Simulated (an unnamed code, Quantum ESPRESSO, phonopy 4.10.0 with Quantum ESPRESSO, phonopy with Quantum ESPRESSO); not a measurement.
# KNbS3 (Pm-3m): what a setting does to phonons from forces, part 2 of 2

Aim: how the phonons of KNbS3 (Pm-3m) from displaced cells move with one setting.

Quantum ESPRESSO 7.5; DFT LDA, plane waves, GBRV ultrasoft pseudopotentials (first level; the others are named where they enter).

So far, highest optical zone-centre mode (no LO-TO term) (cm⁻¹): step 5 (from forces to phonons, cutoff 16 Ry) 298; step 7 (cutoff 24 Ry) 300.

The structure was built from a prototype and need not be the compound's stable phase.

### Step 9. Displaced cells, cutoff 32 Ry

No relaxation ended before, so this is the starting cell.

The input, forces.py:

```python
import os
import numpy as np
from ase.io import read, write
from ase.calculators.espresso import Espresso, EspressoProfile
from glob import glob

def calculator(label):
    return Espresso(profile=EspressoProfile(command='mpirun -n 4 pw.x -nk 4', pseudo_dir=os.path.abspath('pseudo')), directory=label,
                    pseudopotentials={'K': 'K.upf', 'Nb': 'Nb.upf', 'S': 'S.upf'}, kpts=(8, 8, 8),
                    input_data=dict(ecutwfc=32.0, ecutrho=192.0, occupations='smearing', smearing='fd', degauss=0.00735, conv_thr=1e-10,
                                    mixing_beta=0.7, electron_maxstep=200, tprnfor=True, tstress=False))

forces = []
for name in sorted(glob('POSCAR-*')):
    atoms = read(name, format='vasp')
    atoms.calc = calculator(name.replace('POSCAR', 'disp'))
    forces.append(atoms.get_forces())
    print(name, 'energy', round(atoms.get_potential_energy(), 6), 'eV  largest force', round(float(abs(forces[-1]).max()), 5), 'eV/A', flush=True)
np.save('forces.npy', np.array(forces))
```

The input, POSCAR:

```
K  Nb S 
 1.0000000000000000
     4.8608000000000002    0.0000000000000000    0.0000000000000000
     0.0000000000000000    4.8608000000000002    0.0000000000000000
     0.0000000000000000    0.0000000000000000    4.8608000000000002
 K   Nb  S  
   1   1   3
Direct
  0.0000000000000000  0.0000000000000000  0.0000000000000000
  0.5000000000000000  0.5000000000000000  0.5000000000000000
  0.5000000000000000  0.5000000000000000  0.0000000000000000
  0.5000000000000000  0.0000000000000000  0.5000000000000000
  0.0000000000000000  0.5000000000000000  0.5000000000000000
```

The input, displace.py:

```python
import phonopy
from phonopy.interface.calculator import read_crystal_structure, write_supercells_with_displacements

cell, info = read_crystal_structure('POSCAR', interface_mode='vasp')
ph = phonopy.Phonopy(cell, supercell_matrix=[1, 1, 1], primitive_matrix='P')
ph.generate_displacements(distance=0.02)
write_supercells_with_displacements('vasp', ph.supercell, ph.supercells_with_displacements)
ph.save('phonopy_disp.yaml')
print(len(ph.supercells_with_displacements), 'displaced supercells of', len(ph.supercell), 'atoms')
```

Run with:

```
$ python displace.py
$ python forces.py
```

The program printed:

```text
POSCAR-001 energy -3369.894686 eV  largest force 0.01421 eV/A
POSCAR-002 energy -3369.894509 eV  largest force 0.03904 eV/A
POSCAR-003 energy -3369.893704 eV  largest force 0.11511 eV/A
```

Hardware: 4 MPI ranks of Arm Neoverse V2, shared host.

The largest force components lie between 0.014 and 0.12 eV/Å.

### Step 10. Force constants by phonopy, cutoff 32 Ry

The input, phonons.py:

```python
import numpy as np
import phonopy

ph = phonopy.load('phonopy_disp.yaml', produce_fc=False, is_nac=False)
f = np.load('forces.npy')
ph.forces = f - f.mean(axis=1, keepdims=True)
ph.produce_force_constants()
ph.symmetrize_force_constants()
ph.run_qpoints([[0, 0, 0]])
print('THz', np.round(ph.qpoints.frequencies[0], 3))
ph.set_irreps([0, 0, 0], degeneracy_tolerance=0.05)
ph.show_irreps()
```

Run with:

```
$ python phonons.py
```

The program printed:

```text
THz [-0.    -0.    -0.     1.755  1.755  1.755  2.659  2.659  2.659  3.799
  3.799  3.799  9.017  9.017  9.017]

-------------------------------
  Irreducible representations
-------------------------------
q-point: [0. 0. 0.]
Point group: m-3m
Point group at q-point: m-3m

Original rotation matrices:

     1         2         3         4         5         6
 --------  --------  --------  --------  --------  --------
  1  0  0  -1  0  0   0 -1  0   0  1  0  -1  0  0   1  0  0
  0  1  0   0 -1  0   1  0  0  -1  0  0   0 -1  0   0  1  0
  0  0  1   0  0 -1   0  0  1   0  0 -1   0  0  1   0  0 -1

     7         8         9        10        11        12
 --------  --------  --------  --------  --------  --------
[...]
13        14        15        16        17        18
 --------  --------  --------  --------  --------  --------
[...]
37        38        39        40        41        42
[...]
43        44        45        46        47        48
[...]
Transformation matrix:

 1.000  0.000  0.000
 0.000  1.000  0.000
[...]
C2        sgd       C3        S6        C4        S4
[...]
C3        S6        C2        sgd       C3        S6
[...]
C4        S4        C3        S6        C4        S4
[...]
C3        S6        C2        sgd       C3        S6
 --------  --------  --------  --------  --------  --------
[...]
C2        sgd       C3        S6        C4        S4
 --------  --------  --------  --------  --------  --------
[...]
0  0 -1   0  0  1   0  0 -1   0  0  1   0  0 -1   0  0  1
  0 -1  0   0  1  0  -1  0  0   1  0  0   0  1  0   0 -1  0

Character table:

  1 (  -0.000): T1u
    ( 3,   0.0) ( 3, 180.0) ( 1,   0.0) ( 1, 180.0) ( 1, 180.0) ( 1,   0.0)
    ( 1,   0.0) ( 1, 180.0) ( 1, 180.0) ( 1,   0.0) ( 1, 180.0) ( 1,   0.0)
    ( 1, 180.0) ( 1,   0.0) ( 1, 180.0) ( 1,   0.0) ( 0,   0.0) ( 0,   0.0)
[...]
4 (   1.755): T1u
[...]
7 (   2.659): T1u
[...]
10 (   3.799): T2u
[...]
13 (   9.017): T1u
[...]
( 0,   0.0) ( 0,   0.0) ( 1, 180.0) ( 1,   0.0) ( 0,   0.0) ( 0,   0.0)
    ( 1, 180.0) ( 1,   0.0) ( 0,   0.0) ( 0,   0.0) ( 1,   0.0) ( 1, 180.0)
```

The highest optical mode goes from 297.8 cm⁻¹ in the first run to 300.8 cm⁻¹ in the same cell.

### Step 11. The two compared: Quantum ESPRESSO LDA GBRV ultrasoft 16 and Quantum ESPRESSO LDA GBRV ultrasoft 32

Worked out from the results:

```
root-mean-square difference : 8.97 cm⁻¹
largest difference          : 16 cm⁻¹
```

Optical modes, paired by symmetry label. Frequencies side by side, by row:

| q (reciprocal lattice) | mode | Quantum ESPRESSO LDA GBRV ultrasoft 16 (cm⁻¹) | Quantum ESPRESSO LDA GBRV ultrasoft 32 (cm⁻¹) |
| --- | --- | --- | --- |
| 0 0 0 | 4 | 42.54 | 58.54 |
| 0 0 0 | 5 | 42.54 | 58.54 |
| 0 0 0 | 6 | 42.54 | 58.54 |
| 0 0 0 | 7 | 82.05 | 88.69 |
| 0 0 0 | 8 | 82.05 | 88.69 |
| 0 0 0 | 9 | 82.05 | 88.69 |
| 0 0 0 | 10 | 123.2 | 126.7 |
| 0 0 0 | 11 | 123.2 | 126.7 |
| 0 0 0 | 12 | 123.2 | 126.7 |
| 0 0 0 | 13 | 297.8 | 300.8 |
| 0 0 0 | 14 | 297.8 | 300.8 |
| 0 0 0 | 15 | 297.8 | 300.8 |

The largest difference on the solved modes is 16.0 cm⁻¹, 5.4 % of the first level's highest frequency, on a mode that goes from 43 to 59 cm⁻¹.

### Step 12. Displaced cells, cutoff 40 Ry

No relaxation ended before, so this is the starting cell.

Edit forces.py of step 9 so:

```diff
@@ -9,3 +9,3 @@
                     pseudopotentials={'K': 'K.upf', 'Nb': 'Nb.upf', 'S': 'S.upf'}, kpts=(8, 8, 8),
-                    input_data=dict(ecutwfc=32.0, ecutrho=192.0, occupations='smearing', smearing='fd', degauss=0.00735, conv_thr=1e-10,
+                    input_data=dict(ecutwfc=40.0, ecutrho=240.0, occupations='smearing', smearing='fd', degauss=0.00735, conv_thr=1e-10,
                                     mixing_beta=0.7, electron_maxstep=200, tprnfor=True, tstress=False))
```

POSCAR is that of step 9.

displace.py is that of step 9.

Run with:

```
$ python displace.py
$ python forces.py
```

The program printed:

```text
POSCAR-001 energy -3370.068502 eV  largest force 0.01454 eV/A
POSCAR-002 energy -3370.06832 eV  largest force 0.03895 eV/A
POSCAR-003 energy -3370.067517 eV  largest force 0.1149 eV/A
```

The largest force components lie between 0.015 and 0.11 eV/Å.

### Step 13. From forces to phonons, cutoff 40 Ry

phonons.py is that of step 10.

Run with:

```
$ python phonons.py
```

The program printed:

```text
THz [-0.    -0.     0.     1.765  1.765  1.765  2.676  2.676  2.676  3.802
  3.802  3.802  9.011  9.011  9.011]

-------------------------------
  Irreducible representations
-------------------------------
q-point: [0. 0. 0.]
Point group: m-3m
Point group at q-point: m-3m

Original rotation matrices:

     1         2         3         4         5         6
 --------  --------  --------  --------  --------  --------
  1  0  0  -1  0  0   0 -1  0   0  1  0  -1  0  0   1  0  0
  0  1  0   0 -1  0   1  0  0  -1  0  0   0 -1  0   0  1  0
  0  0  1   0  0 -1   0  0  1   0  0 -1   0  0  1   0  0 -1

     7         8         9        10        11        12
 --------  --------  --------  --------  --------  --------
[...]
13        14        15        16        17        18
 --------  --------  --------  --------  --------  --------
[...]
37        38        39        40        41        42
[...]
43        44        45        46        47        48
[...]
Transformation matrix:

 1.000  0.000  0.000
 0.000  1.000  0.000
[...]
C2        sgd       C3        S6        C4        S4
[...]
C3        S6        C2        sgd       C3        S6
[...]
C4        S4        C3        S6        C4        S4
[...]
C3        S6        C2        sgd       C3        S6
 --------  --------  --------  --------  --------  --------
[...]
C2        sgd       C3        S6        C4        S4
 --------  --------  --------  --------  --------  --------
[...]
0  0 -1   0  0  1   0  0 -1   0  0  1   0  0 -1   0  0  1
  0 -1  0   0  1  0  -1  0  0   1  0  0   0  1  0   0 -1  0

Character table:

  1 (  -0.000): T1u
    ( 3,   0.0) ( 3, 180.0) ( 1,   0.0) ( 1, 180.0) ( 1, 180.0) ( 1,   0.0)
    ( 1,   0.0) ( 1, 180.0) ( 1, 180.0) ( 1,   0.0) ( 1, 180.0) ( 1,   0.0)
    ( 1, 180.0) ( 1,   0.0) ( 1, 180.0) ( 1,   0.0) ( 0,   0.0) ( 0,   0.0)
[...]
4 (   1.765): T1u
[...]
7 (   2.676): T1u
[...]
10 (   3.802): T2u
[...]
13 (   9.011): T1u
[...]
( 0,   0.0) ( 0,   0.0) ( 1, 180.0) ( 1,   0.0) ( 0,   0.0) ( 0,   0.0)
    ( 1, 180.0) ( 1,   0.0) ( 0,   0.0) ( 0,   0.0) ( 1,   0.0) ( 1, 180.0)
```

The highest optical mode goes from 297.8 cm⁻¹ in the first run to 300.6 cm⁻¹ in the same cell.

### Step 14. Side by side: Quantum ESPRESSO LDA GBRV ultrasoft 16 and Quantum ESPRESSO LDA GBRV ultrasoft 40

Numbers from this step:

```yaml
root_mean_square_difference: 9.21 cm⁻¹
largest_difference: 16.32 cm⁻¹
```

Optical modes, paired by symmetry label. Frequencies side by side, by row:

| q (reciprocal lattice) | mode | Quantum ESPRESSO LDA GBRV ultrasoft 16 (cm⁻¹) | Quantum ESPRESSO LDA GBRV ultrasoft 40 (cm⁻¹) |
| --- | --- | --- | --- |
| 0 0 0 | 4 | 42.54 | 58.86 |
| 0 0 0 | 5 | 42.54 | 58.86 |
| 0 0 0 | 6 | 42.54 | 58.86 |
| 0 0 0 | 7 | 82.05 | 89.25 |
| 0 0 0 | 8 | 82.05 | 89.25 |
| 0 0 0 | 9 | 82.05 | 89.25 |
| 0 0 0 | 10 | 123.2 | 126.8 |
| 0 0 0 | 11 | 123.2 | 126.8 |
| 0 0 0 | 12 | 123.2 | 126.8 |
| 0 0 0 | 13 | 297.8 | 300.6 |
| 0 0 0 | 14 | 297.8 | 300.6 |
| 0 0 0 | 15 | 297.8 | 300.6 |

The largest difference on the solved modes is 16.3 cm⁻¹, 5.5 % of the first level's highest frequency, on a mode that goes from 43 to 59 cm⁻¹.

### Step 15. The ladder

Optical modes at the zone centre, no LO-TO term. Levels:

| level | volume (Å³/atom) | highest (cm⁻¹) | median (cm⁻¹) | lowest optical (cm⁻¹) | imaginary modes |
| --- | --- | --- | --- | --- | --- |
| Quantum ESPRESSO LDA GBRV ultrasoft 16 | 22.97 | 297.8 | 102.6 | 42.5 | 0 |
| Quantum ESPRESSO LDA GBRV ultrasoft 24 | 22.97 | 300.3 | 107.8 | 59.6 | 0 |
| Quantum ESPRESSO LDA GBRV ultrasoft 32 | 22.97 | 300.8 | 107.7 | 58.5 | 0 |
| Quantum ESPRESSO LDA GBRV ultrasoft 40 | 22.97 | 300.6 | 108 | 58.9 | 0 |

The highest mode spans 297.8 to 300.8 cm⁻¹ over the rows.

### Step 16. Results

```yaml
highest_and_lowest_optical_mode_quantum_espresso_lda_gbrv_ultrasoft_16: 298 and 42 cm⁻¹
highest_and_lowest_optical_mode_quantum_espresso_lda_gbrv_ultrasoft_24: 300 and 60 cm⁻¹
highest_and_lowest_optical_mode_quantum_espresso_lda_gbrv_ultrasoft_32: 301 and 58 cm⁻¹
highest_and_lowest_optical_mode_quantum_espresso_lda_gbrv_ultrasoft_40: 301 and 59 cm⁻¹
highest_optical_zone_centre_mode_no_lo_to_term_first_level: 297.8 cm⁻¹
```

**Reading.** No other member stays within 3 cm⁻¹ of the first run. With Quantum ESPRESSO LDA the optical modes of KNbS3 at the zone centre run from 43 to 298 cm⁻¹, so it is stable at Γ. No row of the table has an imaginary mode at the zone centre; other wavevectors were not solved. Against the first run, Quantum ESPRESSO LDA GBRV ultrasoft 32 comes nearest (16.0 cm⁻¹ at most) and Quantum ESPRESSO LDA GBRV ultrasoft 24 is farthest (17.1 cm⁻¹). The first run is the reference of this series, not a converged limit; all members share the starting cell, since no relaxation ended. These are harmonic frequencies in the cell as listed, which was not relaxed: anharmonic shifts and linewidths are left out, and soft modes can hang on that cell. In a metal the frequencies hang on the k mesh and the smearing, most of all near Kohn anomalies. The unnamed code's run uses PAW files made for PBE under another functional. The structure is a hypothetical one, built on a prototype.

[Host names and launcher messages were left out of these logs when they were recorded.]

[Logs are printed without paths, hosts, clocks, repeated set-up lines and the standing remarks that a program may print on its own settings, such as how far it seeks lower states.]

[Hosts, paths, dates, database ids (printed as entryN), source tags and the programs' standing remarks are cut or masked in the printed files.]
